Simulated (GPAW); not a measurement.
Records of electronic-structure calculations.

## Geometry or basis: what sets the conductance of CO in line between two Mo chains

The cell holds 18 atoms: 16 Mo, 1 C and 1 O. Cell: a = 9.000 Å, b = 9.000 Å, c = 38.260 Å, α = 90.0°, β = 90.0°, γ = 90.0°. Regions: left lead, 8 atoms (8 Mo); channel, 2 atoms (1 C and 1 O); right lead, 8 atoms (8 Mo). Vacuum lies along a and b. The structure is stacked along c, and the current runs across the ab planes.

* method: GPAW LCAO, PAW setups; Landauer transmission from Green's functions with principal layers (ASE), zero bias (and 2 further levels or steps)
* program: GPAW 26.7.0
* settings of one run: DZP basis, PBE, grid spacing 0.18 Å, smearing width 0.1 eV, energies (-2, 2, 0.025) eV, broadening 0.0001 eV, 1×1×2 SCF mesh, 10 k-points along the leads, period 11.25 Å, temperature 300 K, bias (0.1, 0.2, 0.5, 1, 1.5, 2) V
* cost: 7 runs, 81 min in all on 1 thread of Arm Neoverse V1, shared host (the runs of this entry)
* notes: This run has no spin polarisation, although Mo can carry a moment. The leads kept an estimated spacing and the cell its length, so the junction may be under some tension or compression. The geometry comes from the orbital basis, which tends to overbind, and kept the symmetry of the start, so a structure of lower symmetry may lie lower. The run had no spin polarisation, so a magnetic state, which chains and small molecules with open shells often have, wasn’t tested. The currents use the zero-bias T(E) throughout, which holds only while the bias is small against the distance to the nearest feature.
* conductance: 1.18 G₀
* transmission at the Fermi level, mean of the spins: 1.19

In the dzp basis the junction conducts 1.18 G₀ at 300 K, with T = 1.19 a spin at the Fermi level; the sz basis reaches that conductance within 10 %. Relaxation moved atoms by up to 0.26 Å and took the conductance from 1.81 to 1.18 G₀, as a ratio a larger change than the step from dzp to the minimal basis.

[Hosts, paths, dates, database ids (printed as entryN), source tags and the programs' standing remarks are cut or masked in the printed files.]
